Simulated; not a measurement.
# The MXene Ti3C2: bands and core levels, part 3 of 4

Aim: core-level components, unfolded bands and work function of the MXene Ti3C2.

DFT, PBE, plane-wave PAW, default files, scalar-relativistic.

So far, work function, upper face (eV): step 2 (relaxing the atoms) 4.44.

## Step 3: Layer-resolved bands, DOS and potential (continued)

The intensity has structure finer than the step of the table below, so its rows give means over 1 eV, whole bins alone (the curve runs from -13.7 to 1.38 eV). Peaks (eV: height): Ti L-alpha -10.0: 14.4, -2.8: 99.1, -0.3: 99.7; C K -2.9: 99.9; C K, E along x -2.9: 85.7; C K, E along y -2.9: 85.7; C K, E along z -2.9: 128.

Shapes are the site's partial DOS without matrix elements, which overweights lines from ligand s bands. Intensity against emission energy less the core level's binding energy, zero at the Fermi level; means over each step; values in % of the unpolarised maximum:

| emission energy less the core level's binding energy (eV) | Ti L-alpha | C K | C K, E along x | C K, E along y | C K, E along z |
| --- | --- | --- | --- | --- | --- |
| -13 | 0.913 | 0.200 | 0.203 | 0.203 | 0.194 |
| -12 | 2.06 | 0.351 | 0.363 | 0.363 | 0.326 |
| -11 | 6.82 | 0.691 | 0.759 | 0.759 | 0.556 |
| -10 | 13.2 | 0.853 | 0.948 | 0.948 | 0.662 |
| -9 | 6.09 | 0.659 | 0.690 | 0.690 | 0.596 |
| -8 | 2.45 | 0.846 | 0.848 | 0.848 | 0.841 |
| -7 | 2.60 | 1.65 | 1.61 | 1.61 | 1.71 |
| -6 | 7.12 | 6.86 | 6.51 | 6.51 | 7.56 |
| -5 | 22.4 | 26.5 | 26.9 | 26.9 | 25.5 |
| -4 | 45.5 | 55.4 | 60.1 | 60.1 | 46.0 |
| -3 | 89.2 | 90.6 | 80.6 | 80.6 | 111 |
| -2 | 54.8 | 39.9 | 41.3 | 41.3 | 37.2 |
| -1 | 64.6 | 6.94 | 8.02 | 8.02 | 4.76 |
| 0 | 70.6 | 3.40 | 3.51 | 3.51 | 3.00 |

Recipe: projected DOS times atomic cross section and asymmetry factor (linear light, 54.7° from the polarisation), occupied states only, Fermi edge at 77 K, a Lorentzian width of 0.05 eV growing by 0.08 eV per eV of binding energy, and a resolution of 0.15 eV. Each atom is damped by exp[−depth/(λ cos θ)], θ = 0° from the normal, λ from the universal curve. Curves are cut 10 eV under the photon energy, above any shell that the free atom's threshold puts out of reach, or at the lower edge of the window: 11.2 eV at 21.2 eV, 13.8 eV at 100 eV, 13.8 eV at 150 eV, 13.8 eV at 1486.7 eV and 13.8 eV at 9251.7 eV. A star in tables and legends marks shells that hold the states left over by the projection (1.3 % of the filled ones), a stand-in for orbitals that the files don't project on. Matrix elements of the solid and inelastic losses aren't modelled, nor non-dipole terms, which matter above 3 keV.

Share of each shell in the spectrum's area (%), by photon energy:

| shell | 21.2 eV | 100 eV | 150 eV | 1486.7 eV | 9251.7 eV |
| --- | --- | --- | --- | --- | --- |
| Ti 4s | 0.3 | 0.9 | 1.4 | 20.3 | 61.9 |
| Ti 3d | 52.8 | 78.7 | 77.8 | 36.3 | 3.5 |
| C 2s | 3.6 | 9.8 | 12.2 | 39.1 | 33.3 |
| C 2p | 43.3 | 10.5 | 8.4 | 3.0 | 0.4 |

Regions along c: top from 11.4 to 16.3 Å, middle from 9.3 to 10.5 Å. The top region's edge passes close to a layer, so the weights are only a guide.

States with weight above 0.08 nearest the zero at K of the zone, within the window kept, -5.6 to 1.7 eV (levels that the program groups as degenerate share a row):

| E (eV) | weight, total | weight, top | weight, middle |
| --- | --- | --- | --- |
| -4.58 | 1.00 | 0.21 | 0.07 |
| -3.71 | 2.00 | 0.21 | 0.51 |
| -3.48 | 1.00 | 0.25 | 0.04 |
| -2.76 | 2.00 | 0.52 | 0.46 |
| -0.18 | 1.00 | 0.46 | 0.03 |
| -0.06 | 1.00 | 0.49 | 0.00 |
| 0.50 | 2.00 | 0.79 | 0.28 |
| 1.65 | 2.00 | 0.88 | 0.04 |

States with weight above 0.08 nearest the zero at Γ of the zone, within the window kept, -5.6 to 1.7 eV (levels that the program groups as degenerate share a row):

| E (eV) | weight, total | weight, top | weight, middle |
| --- | --- | --- | --- |
| -5.63 | 1.00 | 0.28 | 0.28 |
| -3.11 | 1.00 | 0.30 | 0.09 |
| -3.04 | 2.00 | 0.41 | 0.41 |
| -1.99 | 2.00 | 0.66 | 0.03 |
| -0.59 | 1.00 | 0.46 | 0.04 |
| -0.43 | 1.00 | 0.48 | 0.00 |
| 0.44 | 2.00 | 0.44 | 0.83 |
| 0.65 | 1.00 | 0.18 | 0.39 |
| 1.54 | 2.00 | 0.92 | 0.01 |
| 1.60 | 2.00 | 0.47 | 0.83 |

States with weight above 0.08 nearest the zero at M of the zone, within the window kept, -5.6 to 1.7 eV (levels that the program groups as degenerate share a row):

| E (eV) | weight, total | weight, top | weight, middle |
| --- | --- | --- | --- |
| -5.43 | 1.00 | 0.18 | 0.16 |
| -4.03 | 1.00 | 0.23 | 0.07 |
| -2.96 | 1.00 | 0.23 | 0.27 |
| -2.95 | 1.00 | 0.17 | 0.17 |
| -2.94 | 1.00 | 0.28 | 0.20 |
| -1.96 | 1.00 | 0.25 | 0.05 |
| -1.66 | 1.00 | 0.20 | 0.38 |
| 0.24 | 1.00 | 0.49 | 0.00 |
| 0.24 | 1.00 | 0.49 | 0.01 |
| 1.56 | 1.00 | 0.40 | 0.03 |

The largest force component on a free atom is 0.005 eV/Å, so the atoms are at rest for these settings too. At the Fermi level the DOS is 5.50 states/eV a cell, and on the broadened curves Ti 3d holds 73 % of the total there.

## Step 4: Core holes

System of this step: Ti3C2. The cell holds 20 atoms: 12 Ti and 8 C. Its edges and angles: a = 6.197 Å, b = 6.197 Å, c = 19.800 Å, α = 90.0°, β = 90.0°, γ = 120.0°. It derives from Ti3C2. How the cell was made: MXene sheet; termination: bare; lattice typed at the start. Regions: L1, 4 atoms (4 Ti); L2, 4 atoms (4 C); L3, 4 atoms (4 Ti); in, 4 atoms (4 C); rest, 4 atoms (4 Ti). Vacuum lies along c.

Core levels are what XPS measures. Each chosen atom gets a core hole in a self-consistent pass of its own, in a cell repeated 2×2×1 to part the hole from its images.

Input file input.yaml:

```yaml
crystal:
  lattice:
    - [6.1966530721, 0.0, 0.0]
    - [-3.0983265361, 5.3664589789, 0.0]
    - [0.0, 0.0, 19.8]
  atoms:
    - { symbol: Ti, position: [0.1666666667, 0.3333333333, 0.6169473499] }
    - { symbol: Ti, position: [0.1666666667, 0.8333333333, 0.6169473499] }
    - { symbol: Ti, position: [0.6666666667, 0.3333333333, 0.6169473499] }
    - { symbol: Ti, position: [0.6666666667, 0.8333333333, 0.6169473499] }
    - { symbol: C, position: [0.0, 0.0, 0.5664725885] }
    - { symbol: C, position: [0.0, 0.5, 0.5664725885] }
    - { symbol: C, position: [0.5, 0.0, 0.5664725885] }
    - { symbol: C, position: [0.5, 0.5, 0.5664725885] }
    - { symbol: Ti, position: [0.3333333333, 0.1666666667, 0.5] }
    - { symbol: Ti, position: [0.3333333333, 0.6666666667, 0.5] }
    - { symbol: Ti, position: [0.8333333333, 0.1666666667, 0.5] }
    - { symbol: Ti, position: [0.8333333333, 0.6666666667, 0.5] }
    - { symbol: C, position: [0.1666666667, 0.3333333333, 0.4335274115] }
    - { symbol: C, position: [0.1666666667, 0.8333333333, 0.4335274115] }
    - { symbol: C, position: [0.6666666667, 0.3333333333, 0.4335274115] }
    - { symbol: C, position: [0.6666666667, 0.8333333333, 0.4335274115] }
    - { symbol: Ti, position: [0.0, 0.0, 0.3830526501] }
    - { symbol: Ti, position: [0.0, 0.5, 0.3830526501] }
    - { symbol: Ti, position: [0.5, 0.0, 0.3830526501] }
    - { symbol: Ti, position: [0.5, 0.5, 0.3830526501] }
kpoints:
  mp_grid: { grid: [6, 6, 1] }
scf:
  occupations: { method: fermi_dirac, width: 0.05 }
  n_extra_bands: 8
hamiltonian:
  xc: pbe
  pseudopotentials: { kind: paw }
output:
  forces: true
  write_potential: true
  volumetric_format: []
  core_levels:
    shells: { C: "1s", Ti: "2p" }
    counted_from: fermi_level
    add_spin: always
```

Command:

```bash
$ dft run input.yaml --threads 4 --pin off --max-ram 6144MiB --backend cpu --events-out ev --progress --plain --runs-dir out
```

Numbers of over 12 decimals in the logs are rounded to 6 here.

Output:

```text
scf.n_extra_bands = 8 over 88 filled bands (N_el = 176.0): the run solves 96 bands
Engine: dft, aarch64-unknown-linux-gnu
Pseudopotentials: kind: paw
Pseudopotential: Ti, paw, valence charge 12, recommended cutoff 420 eV (normal), Ti.paw
Pseudopotential: C, paw, valence charge 4, recommended cutoff 420 eV (normal), C.paw
Functional definition: PBE
  parameter kappa = 0.804
  parameter beta = 0.066725
  exchange = pbe_x(kappa = kappa, mu = beta*pi^2/3)
  correlation = pbe_c(beta = beta)
Crystal: 20 atoms, lattice volume = 658.431 Å³
Basis set: ecut = 420 eV, 12865 PW (Γ), exchange–correlation on 90×90×270 points (8 copies of the dense FFT grid, shifted against one another)
Bands: 96, of which v1, the nominal top of the filled ones, is band 88 counted from 1 (87 counted from 0)
Symmetry: 48 space group operations
Space group: P-3m1 (ITA 164), of the structure as read, at distance tolerance 8.7e-5 Å
k-points: 7 of 36
Non-local potential: Ti, projectors of the file, l = 0: 3, l = 1: 2, l = 2: 3, l = 3: 1
Non-local potential: C, projectors of the file, l = 0: 2, l = 1: 2, l = 2: 1
PAW form: soft (Blöchl's): semilocal exchange-correlation on the pseudo side does not see the compensation charge
PAW one-centre angular grid: Ti, 590 points (default); XC on 64 Gauss nodes
PAW one-centre angular grid: C, 110 points (default); XC on 64 Gauss nodes
Initial density: superposition of atomic densities (neutral atoms: chi_scale 0, normalization atom), corrected by the library's trained network
Initial wavefunctions: pseudopotential atomic-orbital guess
Functional: x = pbe(κ = 0.804, μ = 0.219515), c = pbe(β = 0.066725)
SCF iter   1: F=—  HF=-32011.454262 eV  |F-HF|=—  |Δ(HF+E_count)|=         —  Δρ=3.37e-3  dr2=2.64e-1  ethr=1.77e-3  ⟨swp⟩=8.3  Hψ=3244  notcnv=0
preconditioner: auto → LDOS  [metal: Δε(μ)=0.093 eV  Ē_g=4.700 eV  σ=0.050 eV  W_gap=0.41  n_scr=108 (ndim 8)  ℏωp=12.9 eV  f_vac=0.558  D(μ)=22.84/eV (n_scr^D=176)  β→1.0]
SCF iter   2: F=—  HF=-32011.454936 eV  |F-HF|=—  |Δ(HF+E_count)|=   6.75e-4  Δρ=2.05e-3  dr2=3.88e-2  ethr=1.50e-4  ⟨swp⟩=2.7  Hψ=1161  notcnv=0
SCF iter   3: F=—  HF=-32011.452211 eV  |F-HF|=—  |Δ(HF+E_count)|=   2.72e-3  Δρ=1.06e-3  dr2=1.01e-2  ethr=2.21e-5  ⟨swp⟩=3.0  Hψ=1446  notcnv=0
SCF iter   4: F=—  HF=-32011.450766 eV  |F-HF|=—  |Δ(HF+E_count)|=   1.45e-3  Δρ=2.78e-4  dr2=1.54e-3  ethr=5.72e-6  ⟨swp⟩=2.1  Hψ=978  notcnv=0
SCF iter   5: F=—  HF=-32011.450910 eV  |F-HF|=—  |Δ(HF+E_count)|=   1.44e-4  Δρ=2.31e-4  dr2=6.17e-4  ethr=8.74e-7  ⟨swp⟩=2.4  Hψ=1184  notcnv=0
SCF iter   6: F=—  HF=-32011.450863 eV  |F-HF|=—  |Δ(HF+E_count)|=   4.71e-5  Δρ=1.04e-4  dr2=1.28e-4  ethr=3.51e-7  ⟨swp⟩=2.6  Hψ=969  notcnv=0
[...]
Entropy (-TS):   -0.184327 eV (-9.216 meV/atom)
Fermi energy:    2.445719 eV
--- Per-component energies (eV) ---
  E_band       = -3646.177154
  E_kinetic    = 3991.443836
  E_local      = -137263.804898  (includes V_loc(G=0)·N_el)
  E_nonlocal   = 298.308924
  E_hartree    = 66686.788986
  E_xc         = -1562.822935
  E_vxc        = -1951.822952  (∫ρ·V_xc dr)
  E_paw        = -13357.907053  (= ΣΔE_a)
  E_vpaw       = -2093.892088  (= ΣTr[D̂ρ^β])
  E_aug_tail   = 0.001467  (compensation charges beyond the density's cutoff)
  E_ewald      = 49196.725179
  E_smearing   = -0.184327  (= −TS)
  E_closure    = 0.000000  (closes the sum)
  Σ components = -32011.450821   (vs F -32011.450821, Δ=0.00e0)
--- Forces (eV/Å), atoms counted from 1 ---
  atom   1  Ti    -0.00000000    -0.00000000    -0.00018009
  atom   2  Ti    -0.00000000    -0.00000000    -0.00018009
  atom   3  Ti    -0.00000000    -0.00000000    -0.00018009
  atom   4  Ti    -0.00000000    -0.00000000    -0.00018009
  atom   5  C      0.00000000     0.00000000    -0.00052555
  atom   6  C      0.00000000     0.00000000    -0.00052555
  atom   7  C      0.00000000     0.00000000    -0.00052555
  atom   8  C      0.00000000     0.00000000    -0.00052555
[...]
atom  17  Ti     0.00000000     0.00000000     0.00018009
  atom  18  Ti     0.00000000     0.00000000     0.00018009
  atom  19  Ti     0.00000000     0.00000000     0.00018009
  atom  20  Ti     0.00000000     0.00000000     0.00018009
  max |Σ_I F_I| component: 3.18e-17 eV/Å
--- Band table (eV; the first three rows and the last of 7) ---
  k-point 0: bands = [... 84 lower, 2.0247, 2.6925, 2.6925, 2.6925, 2.6942, 2.6942, 2.6942, 2.8832, ... 4 higher]
  k-point 1: bands = [... 84 lower, 2.0644, 2.5324, 2.5640, 2.6067, 2.6067, 2.6686, 2.6686, 2.7682, ... 4 higher]
  k-point 2: bands = [... 84 lower, 2.1121, 2.2573, 2.3757, 2.3866, 2.3866, 2.4508, 2.7141, 2.7141, ... 4 higher]
  k-point 6: bands = [... 84 lower, 2.1982, 2.1982, 2.2684, 2.3882, 2.6794, 2.6794, 2.6794, 2.8220, ... 4 higher]
--- Core levels from the Fermi level (as output.core_levels.counted_from types it; a hole's nearest image at 6.2 Å) ---
  the holes have spin, as output.core_levels.add_spin types it
  atom         alike  shell      binding/eV   shift/eV difference/eV images/eV   SCF
  Ti 0             8     2p               –          –             –         –     –
  C 4              8     1s               –          –             –         –     –
  Ti 8             4     2p               –          –             –         –     –
  the dataset of Ti with a 2p hole: scattering error 0.003 eV; free atom: scalar-relativistic, large and small components
  the two lines of Ti's 2p: 2p1/2 +3.743 eV and 2p3/2 -1.871 eV off its levels, 1 : 2 in strength
  the dataset of C with a 1s hole: scattering error 0.003 eV (0.001 eV in the local channel); free atom: scalar-relativistic, large and small components
Error: core levels: 3 of 3 not solved. The first is Ti 0 2p: with spin the cell has a total moment of 0.4 μ_B and an absolute one of 8.9, more than its hole brings. Fix: type output.core_levels.add_spin: false, or, for a magnet, magnetization.spin_polarized: true with starting moments (under spin–orbit coupling also replace kind: paw_fr by paw and drop noncollinear and spin_orbit), leaving out what is refused with magnetization.spin_polarized
[key lines of the parts left out:]
SCF converged after 9 iterations
Free energy (F): -32011.450821 eV
```

Run time: 10 min. Hardware: 4 threads of Arm Neoverse V2, shared host; peak memory 2.9 GiB.

The run ended with an error after its SCF loop had closed; no result of it is taken.

The program's message: “Error: core levels: 3 of 3 not solved. The first is Ti 0 2p: with spin the cell has a total moment of 0.4 μ_B and an absolute one of 8.9, more than its hole brings. Fix: type output.core_levels.add_sp …”

## Step 5: A slab without images along the normal

System of this step: Ti3C2. The cell holds 5 atoms: 3 Ti and 2 C. Cell: a = 3.098 Å, b = 3.098 Å, c = 19.800 Å, α = 90.0°, β = 90.0°, γ = 120.0°. It derives from Ti3C2. How the cell was made: MXene sheet; termination: bare; lattice typed at the start. Regions: L1, 1 atom (1 Ti); L2, 1 atom (1 C); L3, 1 atom (1 Ti); in, 1 atom (1 C); rest, 1 atom (1 Ti). Vacuum lies along c.

Cutting the Coulomb interaction along the normal removes the images by another route.

Input file input.yaml:

```yaml
crystal:
  lattice:
    - [3.0983265361, 0.0, 0.0]
    - [-1.549163268, 2.6832294894, 0.0]
    - [0.0, 0.0, 19.8]
  atoms:
    - { symbol: Ti, position: [0.3333333333, 0.6666666667, 0.6169473499] }
    - { symbol: C, position: [0.0, 0.0, 0.5664725885] }
    - { symbol: Ti, position: [0.6666666667, 0.3333333333, 0.5] }
    - { symbol: C, position: [0.3333333333, 0.6666666667, 0.4335274115] }
    - { symbol: Ti, position: [0.0, 0.0, 0.3830526501] }
  periodic: [true, true, false]
kpoints:
  mp_grid: { grid: [18, 18, 1] }
scf:
  occupations: { method: fermi_dirac, width: 0.05 }
  n_extra_bands: 8
hamiltonian:
  xc: pbe
  pseudopotentials: { kind: paw }
output:
  forces: true
  write_potential: true
  volumetric_format: []
  dos:
    projected: true
    de: 0.05
    e_range: [-30, 12]
    method: { smearing: { sigma: 0.15, scheme: gaussian } }
```

Output:

```text
Warning: crystal.periodic: the lattice vector that does not repeat stood 0.000° off the slab's normal, 19.800 Å along it as the deck builds it. The run solves the slab on a vector along the normal, 33.062 Å long, with every atom where it was (on the deck's vector they left 15.17 Å outside them, and the widest stretch free of ions among them is 1.32 Å). A fractional position that the run reports is one of the run's ce [...]
crystal.periodic: the lattice vector that does not repeat stood 0.000° off the slab's normal, 19.800 Å along it as the deck builds it. The run solves the slab on a vector along the normal, 33.062 Å long, with every atom where it was (on the deck's vector they left 15.17 Å outside them, and the widest stretch free of ions among them is 1.32 Å). A fractional position that the run reports is one of the run's cell, which [...]
[...]
Crystal: 5 atoms, lattice volume = 274.864 Å³
Basis set: ecut = 420 eV, 5319 PW (Γ), exchange–correlation on 48×48×450 points (8 copies of the dense FFT grid, shifted against one another)
Bands: 30, of which v1, the nominal top of the filled ones, is band 22 counted from 1 (21 counted from 0)
Symmetry: 12 space group operations
[...]
k-points: 37 of 324
[...]
SCF iter   1: F=—  HF=-8002.863859 eV  |F-HF|=—  |Δ(HF+E_count)|=         —  Δρ=2.66e-3  dr2=7.36e-2  ethr=1.77e-3  ⟨swp⟩=10.2  Hψ=6716  notcnv=0  defer=5
[...]
SCF iter   9: F=-8002.862570 eV  HF=-8002.862570 eV  |F-HF|=1.26e-8  |Δ(HF+E_count)|=   2.85e-7  Δρ=3.26e-6  dr2=3.41e-8  ethr=2.27e-10  ⟨swp⟩=21.9  Hψ=11201  notcnv=0
SCF 1 converged in 9 iterations: F = -8002.862570 eV  dr2 = 3.41e-8
[...]
SCF converged after 9 iterations
Free energy (F): -8002.862570 eV
[...]
Internal energy: -8002.817363 eV  (E = F + TS)
E sigma→0 (E₀):  -8002.839966 eV
Entropy (-TS):   -0.045207 eV (-9.041 meV/atom)
Fermi energy:    -4.426273 eV
[...]
--- Forces (eV/Å), atoms counted from 1 ---
  atom   1  Ti     0.00000000    -0.00000000     0.00308477
  atom   2  C      0.00000000     0.00000000    -0.00462924
  atom   3  Ti    -0.00000000     0.00000000     0.00000000
  atom   4  C     -0.00000000    -0.00000000     0.00462924
  atom   5  Ti     0.00000000     0.00000000    -0.00308477
  max |Σ_I F_I| component: 8.33e-17 eV/Å
--- Band table (eV; the first three rows and the last of 37) ---
  k-point 0: bands = [... 18 lower, -6.4185, -6.4185, -5.0211, -4.8530, -3.9889, -3.9889, -3.7751, -2.8830, ... 4 higher]
  k-point 1: bands = [... 18 lower, -6.5597, -6.4239, -4.9869, -4.8348, -4.0365, -3.9506, -3.7697, -3.0174, ... 4 higher]
  k-point 2: bands = [... 18 lower, -6.9085, -6.4420, -4.9321, -4.7887, -4.1997, -3.8381, -3.7215, -3.2142, ... 4 higher]
  k-point 36: bands = [... 18 lower, -7.1849, -7.1849, -4.6061, -4.4864, -3.9284, -3.9284, -2.7766, -2.7766, ... 4 higher]
  the weakly bound empty levels are not read free of the cell's end (no_gap_told)
```

It took 5.9 s on 4 threads; peak memory 0.73 GiB.

This step gave:

```yaml
free_energy: -8002.8626 eV
energy_at_zero_smearing: -8002.8400 eV
fermi_energy: -4.426 eV
```

The DOS has structure finer than the step of the table below, so its rows give means over 1 eV, whole bins alone (the curve runs from -13.7 to 2.27 eV). Peaks (eV: height): total -3.9: 5.56, -2.8: 10.6, -0.1: 5.61, 1.7: 7.74; Ti 3d -10.0: 0.995, -2.8: 4.68, -0.1: 4.21, 1.7: 6.74; C 2p -4.7: 1.25, -3.9: 3.23, -2.8: 5.54; C 2s -10.0: 2.92; Ti 4s -10.3: 0.537, -4.7: 0.339, -3.9: 0.613, -0.1: 0.863.

* holds the states left over by the projection beside any projected weight of its own. DOS against E, zero at the Fermi level; means over each step; values in states/eV/cell:

| E (eV) | total | Ti 3d | C 2p | C 2s | Ti 4s | Ti 4p* |
| --- | --- | --- | --- | --- | --- | --- |
| -13 | 0 | 0 | 0 | 0 | 0 | 0 |
| -12 | 0.196 | 0.00259 | 0.00197 | 0.0819 | 0.106 | 0.00384 |
| -11 | 0.737 | 0.0497 | 0.0143 | 0.386 | 0.265 | 0.0218 |
| -10 | 3.05 | 0.607 | 0.0244 | 2.03 | 0.304 | 0.0868 |
| -9 | 0.0136 | 0.00249 | 4.4e-5 | 0.0102 | 4.0e-4 | 4.6e-4 |
| -8 | 0 | 0 | 0 | 0 | 0 | 0 |
| -7 | 0 | 0 | 0 | 0 | 0 | 0 |
| -6 | 0.0699 | 0.0216 | 0.0324 | 2.9e-4 | 0.0152 | 4.6e-4 |
| -5 | 1.71 | 0.551 | 0.845 | 0.0264 | 0.265 | 0.0227 |
| -4 | 2.72 | 0.811 | 1.50 | 0.0357 | 0.291 | 0.0742 |
| -3 | 6.15 | 2.62 | 3.23 | 0.0474 | 0.117 | 0.132 |
| -2 | 1.44 | 0.718 | 0.683 | 0.00541 | 0.00852 | 0.0230 |
| -1 | 1.46 | 1.22 | 0.0687 | 0.0132 | 0.114 | 0.0390 |
| 0 | 4.62 | 3.50 | 0.138 | 0.0706 | 0.624 | 0.281 |
| 1 | 3.69 | 3.24 | 0.177 | 0.0152 | 0.180 | 0.0846 |

From the Fermi level. Planar mean, electrostatic potential against z:

| z (Å) | planar mean, electrostatic potential (eV) |
| --- | --- |
| 0 | 4.43 |
| 1 | 4.43 |
| 2 | 4.43 |
| 3 | 4.42 |
| 4 | 4.40 |
| 5 | 4.19 |
| 6 | 2.63 |
| 7 | -6.66 |
| 8 | -10.5 |
| 9 | -6.25 |
| 10 | -10.9 |
| 11 | -8.03 |
| 12 | -11.0 |
| 13 | -3.60 |
| 14 | 3.20 |
| 15 | 4.27 |
| 16 | 4.41 |
| 17 | 4.42 |
| 18 | 4.43 |
| 19 | 4.43 |
| 20 | 4.43 |
| 21 | 4.43 |
| 22 | 4.43 |
| 23 | 4.43 |
| 24 | 4.43 |
| 25 | 4.43 |
| 26 | 4.43 |
| 27 | 4.43 |
| 28 | 4.43 |
| 29 | 4.43 |
| 30 | 4.43 |
| 31 | 4.43 |
| 32 | 4.43 |

The two runs compared:

| quantity | this run | base run | difference |
| --- | --- | --- | --- |
| work function, upper face (eV) | 4.4262 | 4.4263 | -1.0e-4 |
| work function, lower face (eV) | 4.4262 | 4.4263 | -1.0e-4 |
| DOS at the Fermi level (states/eV/cell) | 5.496 | 5.4961 | -1.0e-4 |

The work function move by 0.00 eV at most against the base run, so this change doesn't matter for them.

(Continued in part 4 of 4.)

[Logs are printed without paths, hosts, clocks, repeated set-up lines and the standing remarks that a program may print on its own settings, such as how far it seeks lower states.]

[Hosts, paths, dates, database ids (printed as entryN), source tags and the programs' standing remarks are cut or masked in the printed files.]

[Maps of the electrostatic potential energy from the program leave out the sawtooth potential of an applied field or a dipole correction, so their vacuum need not be flat; work functions include it.]
